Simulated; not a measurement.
# ScPtAu in the AlB2 type: lattice stability ahead of a resistivity run

Question: is the lattice of ScPtAu in the AlB2 type stable, and if so, what are its coupling constant and resistivity?

Program: an electronic-structure code. Level of theory: DFT PBEsol, scalar-relativistic, plane waves, PAW; PAW set soft_1. Results are calculated unless marked as measured.

Most raw output is cut from this account.

The structure was built from a prototype and need not be the compound's stable phase.

## 1. Starting point

The structure is hexagonal, space group P-6m2 (No. 187). Conventional cell: a = 3.974 Å, b = 3.974 Å, c = 4.173 Å, α = 90.00°, β = 90.00°, γ = 120.00°. Nearest to Sc lie 6 Pt at 3.10 Å and 6 Au at 3.10 Å. Nearest to Au lie 3 Pt at 2.29 Å and 6 Sc at 3.10 Å. Nearest to Pt lie 3 Au at 2.29 Å and 6 Sc at 3.10 Å. Farther neighbours are not listed.

## 2. Rough relaxation

Large forces or a large pressure at the start call for a first relaxation with loose thresholds.

input.yaml

```yaml
crystal:
  lattice:
    - [3.97399, 0.0, 0.0]
    - [-1.987, 3.44158, 0.0]
    - [0.0, 0.0, 4.17269]
  atoms:
    - { symbol: Sc, position: [0.0, 0.0, 0.0] }
    - { symbol: Au, position: [0.33333333, 0.66666667, 0.5] }
    - { symbol: Pt, position: [0.66666667, 0.33333333, 0.5] }
kpoints:
  mp_grid: { grid: [6, 6, 6] }
hamiltonian:
  xc: pbesol
  pseudopotentials: { kind: paw, paw: { folder: soft_1 }, xc_functional: pbe }
scf:
  occupations: { method: gaussian, width: 0.1 }
output:
  forces: true
  stress: true
  eigenvalues: true
relax:
  adjacent_minimum: "off"
  f_tol: 0.05
  max_steps: 80
  cell: { stress_tol: 0.5 }
```

Launch:

```bash
> dft run input.yaml --threads 4 --pin off --max-ram 12288MiB --backend cpu --events-out ev --progress --plain --runs-dir out
```

Elapsed: 21 s, on 4 threads of Arm Neoverse V1, shared host; peak memory 0.43 GiB; 75 s of CPU time.

The steps of the relaxation:

```csv
step,energy less that of the first step (eV),largest force component (eV/Å),pressure (GPa),volume (Å³)
1,0.0000,0.0000,27.44,57.07
2,-1.1789,0.0000,6.58,61.57
3,-1.7252,0.0000,1.31,61.27
4,-2.0678,0.0000,-0.26,59.85
5,-2.3615,0.0000,-0.43,57.95
6,-2.6053,0.0000,-0.28,55.95
7,-2.7871,0.0000,0.35,53.74
8,-2.8880,0.0000,1.74,51.62
9,-2.8889,0.0000,-1.31,52.50
10,-2.8908,0.0000,-0.01,52.09
11*,-2.9080,0.0000,0.68,52.09
12,-2.9089,0.0000,0.05,52.20
13*,-2.9089,0.0000,0.05,52.20
```

Relaxation steps marked * repeat the geometry before them on a plane-wave basis chosen anew for their cell, so energy and pressure can jump there.

Forces are held to the 12 operations that the run works with; a distortion that breaks them can't arise in this run.

```csv
cell as run,before,after,change
a (Å),3.974,4.585,+15.4 %
b (Å),3.974,4.585,+15.4 %
c (Å),4.173,2.868,-31.3 %
volume (Å³/atom),19.02,17.40,-8.5 %
```

Final coordinates:

```xyz
3
Lattice="4.5847 0.0000 0.0000 -2.2923 3.9704 0.0000 0.0000 0.0000 2.8675" Properties=species:S:1:pos:R:3 pbc="T T T"
Sc    0.0000    0.0000    0.0000
Au    0.0000    2.6470    1.4338
Pt    2.2923    1.3235    1.4338
```

This step gave:

| Item | Value |
| --- | --- |
| pressure | 0.05367 GPa |
| volume per atom | 17.40 Å³/atom |
| metallic on mesh | yes |
| gap on the k-mesh | 0 eV |

The largest force is now zero by symmetry and the largest stress component 0.058 GPa.

## 3. Relaxing cell and atoms

Lattice constant and positions set the bands and the force constants, so the cell is relaxed first.

input.yaml, the sections that differ from step 2:

```yaml
crystal:
  lattice:
    - [4.5846823215, 3.3304e-06, 0.0]
    - [-2.2923440449, 3.9704496935, 0.0]
    - [0.0, 0.0, 2.8675242755]
  atoms:
    - { symbol: Sc, position: [0.0, 0.0, 0.0] }
    - { symbol: Au, position: [0.3333333333, 0.6666666667, 0.5] }
    - { symbol: Pt, position: [0.6666666667, 0.3333333333, 0.5] }
kpoints:
  mp_grid: { grid: [9, 9, 10] }
relax:
  adjacent_minimum: "off"
  f_tol: 0.005
  max_steps: 80
  cell: { stress_tol: 0.05 }
# hamiltonian, scf, output: as in step 2
```

Wall time 23 s (4 threads); peak memory 0.49 GiB; 87 s of CPU time.

Relaxation path:

```csv
step,energy less that of the first step (eV),largest force component (eV/Å),pressure (GPa),volume (Å³)
1,0.0000,0.0000,0.39,52.20
2,-0.0054,0.0000,-0.28,52.73
3,-0.0054,0.0000,0.39,52.51
4,-0.0055,0.0000,-0.07,52.65
5,-0.0055,0.0000,0.00,52.62
6,-0.0056,0.0000,0.00,52.62
```

The log counts 1 steps on a newly chosen plane-wave basis, not all of them marked here; energy and pressure can jump at such steps. Relaxation step 3 was tried and not accepted.

```csv
"conventional cell, symmetrised",before,after,change
a (Å),4.585,4.567,-0.4 %
b (Å),4.585,4.567,-0.4 %
c (Å),2.868,2.913,+1.6 %
volume (Å³/atom),17.40,17.54,+0.8 %
```

Final coordinates:

```
Sc Au Pt
1.0
     4.56733    0.00000    0.00000
    -2.28367    3.95542    0.00000
     0.00000    0.00000    2.91270
Sc Au Pt
1 1 1
Direct
  0.00000 0.00000 0.00000
  0.33333 0.66667 0.50000
  0.66667 0.33333 0.50000
```

This step gave:

| Quantity | Value |
| --- | --- |
| pressure | -0.001734 GPa |
| volume per atom | 17.54 Å³/atom |

The largest force is now zero by symmetry and the largest stress component 0.0020 GPa.

## 4. Tight relaxation

No force is left; the cell is relaxed once more with another smearing and tight thresholds.

input.yaml, the sections that differ from step 3:

```yaml
crystal:
  lattice:
    - [4.5673260624, 3.3178e-06, 0.0]
    - [-2.2836659045, 3.9554187385, 0.0]
    - [0.0, 0.0, 2.9127035211]
  atoms:
    - { symbol: Sc, position: [0.0, 0.0, 0.0] }
    - { symbol: Au, position: [0.3333333333, 0.6666666667, 0.5] }
    - { symbol: Pt, position: [0.6666666667, 0.3333333333, 0.5] }
scf:
  occupations: { method: methfessel_paxton, width: 0.2 }
relax:
  adjacent_minimum: "off"
  f_tol: 0.001
  max_steps: 60
  cell: { stress_tol: 0.01 }
# kpoints, hamiltonian, output: as in step 3
```

It took 14 s on 4 threads; peak memory 0.49 GiB.

Little changed from the start: no atom moved by 0.005 Å and no cell edge by 0.1 %.

Numbers from this step:

| Property | Result |
| --- | --- |
| pressure | 5.61e-4 GPa |

The largest force is now zero by symmetry and the largest stress component 6.0e-4 GPa, small enough for phonons.

## 5. Phonons: q 2×2×2, k 4×4×6

Before any scattering is computed, the phonons show whether the structure is a minimum.

input.yaml

```yaml
crystal:
  lattice:
    - [4.567164593, 3.3177e-06, 0.0]
    - [-2.2835851697, 3.955278902, 0.0]
    - [0.0, 0.0, 2.9125840217]
  atoms:
    - { symbol: Sc, position: [0.0, 0.0, 0.0] }
    - { symbol: Au, position: [0.3333333333, 0.6666666667, 0.5] }
    - { symbol: Pt, position: [0.6666666667, 0.3333333333, 0.5] }
kpoints:
  mp_grid: { grid: [4, 4, 6] }
hamiltonian:
  xc: pbesol
  pseudopotentials: { kind: paw, paw: { folder: soft_1 }, xc_functional: pbe }
scf:
  occupations: { method: methfessel_paxton, width: 0.2 }
output:
  eigenvalues: true
phonons:
  method: dfpt
  qmesh: [2, 2, 2]
  temperatures: { t_max: 1000, t_step: 50 }
  qpath:
    path:
      - [[0.0, 0.0, 0.0], [0.5, 0.0, 0.0], [0.33333333, 0.33333333, 0.0], [0.0, 0.0, 0.0], [0.0, 0.0, 0.5], [0.5, 0.0, 0.5], [0.33333333, 0.33333333, 0.5], [0.0, 0.0, 0.5]]
      - [[0.5, 0.0, 0.5], [0.5, 0.0, 0.0]]
      - [[0.33333333, 0.33333333, 0.5], [0.33333333, 0.33333333, 0.0]]
    npoints: 10
```

Run time: 60 s. Hardware: 4 threads; peak memory 0.6 GiB; 3.8 min of CPU time.

Numbers from this step:

```yaml
share_of_imaginary_modes_in_the_plain_interpolation_between_solved_wavevectors: 0.0766
highest_frequency_solved_or_plainly_interpolated: 295.4 cm⁻¹
```

Solved on the 2×2×2 mesh alone; all other wavevectors are interpolated. Phonon branches along the path, in cm⁻¹:

```csv
point,branch 1,branch 2,branch 3,branch 4,branch 5,branch 6,branch 7,branch 8,branch 9
Γ,0,0,0,23,140,157,157,172,172
halfway,-20,18,28,68,141,143,152,178,180
M,-27,22,37,88,127,144,153,181,184
halfway,-38,26,37,98,129,144,153,176,185
K,-46,30,38,111,124,144,157,171,186
halfway,-25,22,29,76,135,143,158,169,185
Γ,0,0,0,23,140,157,157,172,172
halfway,31,31,53,83,139,139,166,166,201
A,54,54,71,110,110,113,163,163,250
halfway,44,50,68,80,114,131,155,168,271
L,-56,32,81,87,119,133,147,173,291
halfway,-41,-24,75,97,119,134,140,175,293
H,-39,35,46,113,119,130,135,176,295
halfway,33,45,75,77,115,132,152,170,276
A,54,54,71,110,110,113,163,163,250
jump to L,-56,32,81,87,119,133,147,173,291
halfway,12,51,66,86,123,141,155,178,229
M,-27,22,37,88,127,144,153,181,184
jump to H,-39,35,46,113,119,130,135,176,295
halfway,-42,52,59,106,127,139,147,180,233
K,-46,30,38,111,124,144,157,171,186
```

Lowest modes at the softest wavevector of the mesh. The modes at q = (0.500, 0.000, 0.500) (shares of kinetic energy by element, %) (negative means imaginary):

```csv
mode,frequency (cm⁻¹),Sc %,Au %,Pt %
1,-55.9,67,19,14
2,32.1,0,57,43
3,80.8,0,64,36
4,86.9,1,30,69
5,118.9,100,0,0
6,133.4,32,52,16
```

Displacements in mode 1 (-55.9 cm⁻¹), the largest set to 1, in the home cell:
```
Sc1 1.00 0.58 0.00
Au2 0.00 0.00 0.29
Pt3 0.00 0.00 0.26
```

Displacements in mode 4 (86.9 cm⁻¹), the largest set to 1, in the home cell:
```
Sc1  0.22  0.12  0.00
Au2  0.00  0.00  0.65
Pt3  0.00  0.00 -1.00
```

Among the solved wavevectors the lowest mode, translations apart, is -55.9 cm⁻¹, imaginary.

## 6. Phonons by linear response: q 3×3×2, k 6×6×8

An imaginary mode on so few k-points may come from the sampling, so the phonons are repeated with another q and k mesh.

Changes to input.yaml since step 5:

```diff
@@ -10,3 +10,3 @@
 kpoints:
-  mp_grid: { grid: [4, 4, 6] }
+  mp_grid: { grid: [6, 6, 8] }
 hamiltonian:
@@ -20,3 +20,3 @@
   method: dfpt
-  qmesh: [2, 2, 2]
+  qmesh: [3, 3, 2]
   temperatures: { t_max: 1000, t_step: 50 }
```

Elapsed: 4.3 min, on 4 threads; peak memory 1 GiB; 17 min of CPU time.

Numbers from this step:

| Property | Result |
| --- | --- |
| share of imaginary modes in the plain interpolation between solved wavevectors | 0.0944 |
| highest frequency, solved or plainly interpolated | 313.4 cm⁻¹ |

Solved on the 3×3×2 mesh alone; all other wavevectors are interpolated. The phonon branches at the labelled points (cm⁻¹):

```csv
point,branch 1,branch 2,branch 3,branch 4,branch 5,branch 6,branch 7,branch 8,branch 9
Γ,-15,0,0,0,134,139,139,170,170
halfway,-18,10,23,68,132,140,142,167,178
M,-27,14,35,82,113,144,146,160,183
halfway,-39,18,35,89,106,138,143,160,181
K,-46,20,36,91,100,131,142,160,180
halfway,-26,14,25,77,125,141,144,164,179
Γ,-15,0,0,0,134,139,139,170,170
halfway,30,30,49,85,111,111,167,167,225
A,56,56,60,60,70,115,164,164,291
halfway,38,48,75,82,89,123,158,170,293
L,-67,36,82,89,89,128,153,175,303
halfway,-78,-16,-1,102,105,127,147,176,308
H,-80,-79,-35,105,121,125,137,178,313
halfway,34,38,61,84,98,125,156,171,296
A,56,56,60,60,70,115,164,164,291
jump to L,-67,36,82,89,89,128,153,175,303
halfway,11,40,65,87,100,128,152,178,238
M,-27,14,35,82,113,144,146,160,183
jump to H,-80,-79,-35,105,121,125,137,178,313
halfway,-41,-27,-8,88,108,132,138,179,243
K,-46,20,36,91,100,131,142,160,180
```

Lowest modes at the softest wavevector of the mesh. The modes at q = (0.333, 0.333, 0.500) (shares of kinetic energy by element, %) (negative means imaginary):

```csv
mode,frequency (cm⁻¹),Sc %,Au %,Pt %
1,-80.4,85,0,15
2,-78.6,79,21,0
3,-35.4,0,53,47
4,105.2,15,0,85
5,121.4,0,100,0
6,125.2,21,79,0
```

Displacements in mode 1 (-80.4 cm⁻¹), the largest set to 1, in the home cell (x, y, z of the real part, then of the imaginary part):
```
Sc1  0.87  0.50  0.00  0.50 -0.87  0.00
Au2  0.00  0.00  0.00  0.00  0.00  0.00
Pt3  0.00  0.00  0.29  0.00  0.00  0.00
```

Displacements in mode 2 (-78.6 cm⁻¹), the largest set to 1, in the home cell (x, y, z of the real part, then of the imaginary part):
```
Sc1  0.00 -1.00  0.00  1.00  0.00  0.00
Au2  0.00  0.00 -0.35  0.00  0.00  0.00
Pt3  0.00  0.00  0.00  0.00  0.00  0.00
```

The modes has structure finer than the step of the table below, so its rows give means over 10 cm⁻¹, whole bins alone (the curve runs from -91 to 332 cm⁻¹). Peaks (cm⁻¹: height): Au -29.8: 0.0101, 39.3: 0.0249, 87.2: 0.0266, 124.4: 0.0235, 177.6: 0.0386; Pt -29.8: 0.0093, 31.3: 0.0194, 84.5: 0.0216, 177.6: 0.0371; Sc -37.8: 0.00423, 52.6: 0.0083, 124.4: 0.0310, 159.0: 0.0131, 190.9: 0.00794, 217.5: 0.00711, 292.0: 0.0112.

Phonopy on the run's constants, 15x15x19 mesh, Gaussian sigma 3.0 cm⁻¹. Table of modes by wavenumber; means over each step; values in 1/cm⁻¹/cell:

```csv
wavenumber (cm⁻¹),Au,Pt,Sc
-80,2.2e-4,1.5e-4,0.00146
-70,5.9e-4,3.4e-4,0.00308
-60,8.6e-4,4.9e-4,0.00388
-50,0.00159,0.00128,0.00326
-40,0.00685,0.00659,0.00356
-30,0.00969,0.00897,0.00351
-20,0.00757,0.00700,0.00192
-10,0.00438,0.00417,0.00132
0,0.00204,0.00214,5.8e-4
10,0.00419,0.00618,0.00139
20,0.00896,0.0154,0.00282
30,0.0175,0.0174,0.00444
40,0.0235,0.0178,0.00614
50,0.0167,0.0141,0.00760
60,0.0115,0.0116,0.00591
70,0.0105,0.0137,0.00500
80,0.0188,0.0174,0.00665
90,0.0186,0.0166,0.0135
100,0.00592,0.0132,0.0172
110,0.00785,0.0104,0.0223
120,0.0167,0.00858,0.0257
130,0.00983,0.00903,0.0251
140,0.00385,0.00885,0.0237
150,0.0148,0.0169,0.0136
160,0.0227,0.0204,0.0121
170,0.0255,0.0245,0.00850
180,0.0268,0.0252,0.00504
190,0.00161,0.00129,0.00658
200,6.3e-5,3.1e-5,0.00199
210,6.1e-5,2.5e-5,0.00427
220,7.0e-5,2.6e-5,0.00529
230,2.0e-5,5.8e-6,0.00258
240,4.6e-5,1.7e-5,0.00549
250,2.5e-5,8.2e-6,0.00410
260,2.9e-5,1.0e-5,0.00501
270,2.7e-5,1.0e-5,0.00632
280,2.5e-5,1.0e-5,0.00693
290,3.4e-5,1.0e-5,0.0107
300,3.0e-5,8.9e-6,0.00851
310,8.8e-6,1.5e-7,0.00289
320,0,0,1.3e-4
```

No LO-TO term; unit eigenvectors of the mass-weighted matrix. Modes at Γ, with each element's share of the kinetic energy (negative means imaginary):

```csv
mode,frequency (cm⁻¹),symmetry,Sc %,Au %,Pt %
1,-15.0,A2'',1,47,53
2,0.0,unnamed,10,45,45
3,0.0,unnamed,10,45,45
4,0.0,unnamed,10,45,45
5,133.8,A2'',89,8,3
6,138.7,E',82,0,18
7,138.7,E',82,0,18
8,170.2,E',8,55,37
9,170.2,E',8,55,37
```

Displacements in mode 1 (-15.0 cm⁻¹), the largest set to 1:
```
Sc1  0.00  0.00 -0.22
Au2  0.00  0.00 -0.94
Pt3  0.00  0.00  1.00
```

Displacements in mode 5 (133.8 cm⁻¹), the largest set to 1:
```
Sc1  0.00  0.00  1.00
Au2  0.00  0.00 -0.14
Pt3  0.00  0.00 -0.09
```

Among the solved wavevectors the lowest mode, translations apart, is -80.4 cm⁻¹, imaginary.

## 7. Lattice stability: Fermi–Dirac smearing of 0.3 eV

The phonons are repeated on the same meshes with a wide Fermi–Dirac smearing, to see whether the soft mode comes from sharp features of the Fermi surface.

Changes to input.yaml since step 6:

```diff
@@ -15,3 +15,3 @@
 scf:
-  occupations: { method: methfessel_paxton, width: 0.2 }
+  occupations: { method: fermi_dirac, width: 0.3 }
 output:
```

It took 4.5 min on 4 threads; peak memory 1 GiB; 17 min of CPU time.

Numbers from this step:

```
share of imaginary modes in the plain interpolation between solved wavevectors : 0.0211
highest frequency, solved or plainly interpolated                              : 302.8 cm⁻¹
```

Solved on the 3×3×2 mesh alone; all other wavevectors are interpolated. Phonon branches along the path, in cm⁻¹:

```csv
point,branch 1,branch 2,branch 3,branch 4,branch 5,branch 6,branch 7,branch 8,branch 9
Γ,0,0,0,25,142,148,148,172,172
halfway,10,20,30,71,139,143,144,170,180
M,18,26,38,86,125,143,147,163,186
halfway,-18,28,39,93,118,143,147,165,183
K,-29,30,40,98,112,143,144,170,179
halfway,-10,23,32,80,131,143,147,169,181
Γ,0,0,0,25,142,148,148,172,172
halfway,36,36,56,86,130,130,168,168,227
A,61,61,76,102,102,116,165,165,291
halfway,52,65,77,87,116,135,158,170,292
L,-22,43,93,94,117,141,150,175,298
halfway,-18,28,74,108,120,139,145,176,300
H,9,34,35,121,125,133,138,176,303
halfway,46,64,78,84,118,137,156,172,294
A,61,61,76,102,102,116,165,165,291
jump to L,-22,43,93,94,117,141,150,175,298
halfway,32,48,70,92,122,142,152,180,234
M,18,26,38,86,125,143,147,163,186
jump to H,9,34,35,121,125,133,138,176,303
halfway,-20,48,51,103,121,139,150,177,237
K,-29,30,40,98,112,143,144,170,179
```

Lowest modes at the softest wavevector of the mesh. Modes at q = (0.333, 0.333, 0.000), with each element's share of the kinetic energy (negative means imaginary):

```csv
mode,frequency (cm⁻¹),Sc %,Au %,Pt %
1,-28.9,0,48,52
2,30.1,0,0,100
3,39.7,0,100,0
4,98.1,37,63,0
5,112.1,34,0,66
6,142.9,100,0,0
```

Displacements in mode 1 (-28.9 cm⁻¹), the largest set to 1, in the home cell (x, y, z of the real part, then of the imaginary part):
```
Sc1  0.00  0.00  0.00  0.00  0.00  0.00
Au2  0.82 -0.48  0.00 -0.48 -0.82  0.00
Pt3  0.87 -0.50  0.00  0.50  0.87  0.00
```

Displacements in mode 4 (98.1 cm⁻¹), the largest set to 1, in the home cell (x, y, z of the real part, then of the imaginary part):
```
Sc1  0.50 -0.87  0.00 -0.87 -0.50  0.00
Au2 -0.31 -0.54  0.00  0.54 -0.31  0.00
Pt3  0.00  0.00  0.00  0.00  0.00  0.00
```

Among the solved wavevectors the lowest mode, translations apart, is -28.9 cm⁻¹, imaginary.

## 8. Outcome

- phonon run of the rows without a label of their own: PBEsol, q 3×3×2, k 6×6×8
- softest mode on the q mesh: -80.4 cm⁻¹ at q = (0.333, 0.333, 0.5)
- highest frequency, solved or plainly interpolated: 313 cm⁻¹

**Reading.** The lattice is dynamically unstable at this level: a mode at q = (0.333, 0.333, 0.5) is imaginary, 80.4i cm⁻¹, so no harmonic coupling constant or resistivity is defined for this structure. These meshes are coarse, and single modes of a metal can move by tens of cm⁻¹ with the k mesh. The coarser mesh found an imaginary mode at another wavevector, which this mesh lacks. Spin–orbit coupling, left out here, matters for Au and Pt. The phonon runs are not spin-polarised. The PAW files were made for PBE; under other functionals the run regenerates their frozen core. The structure was built by hand as an ordered model, and its stability against other phases was not tested.

[Logs are printed without paths, hosts, clocks, repeated set-up lines and the standing remarks that a program may print on its own settings, such as how far it seeks lower states.]

[Hosts, paths, dates, database ids (printed as entryN), source tags and the programs' standing remarks are cut or masked in the printed files.]
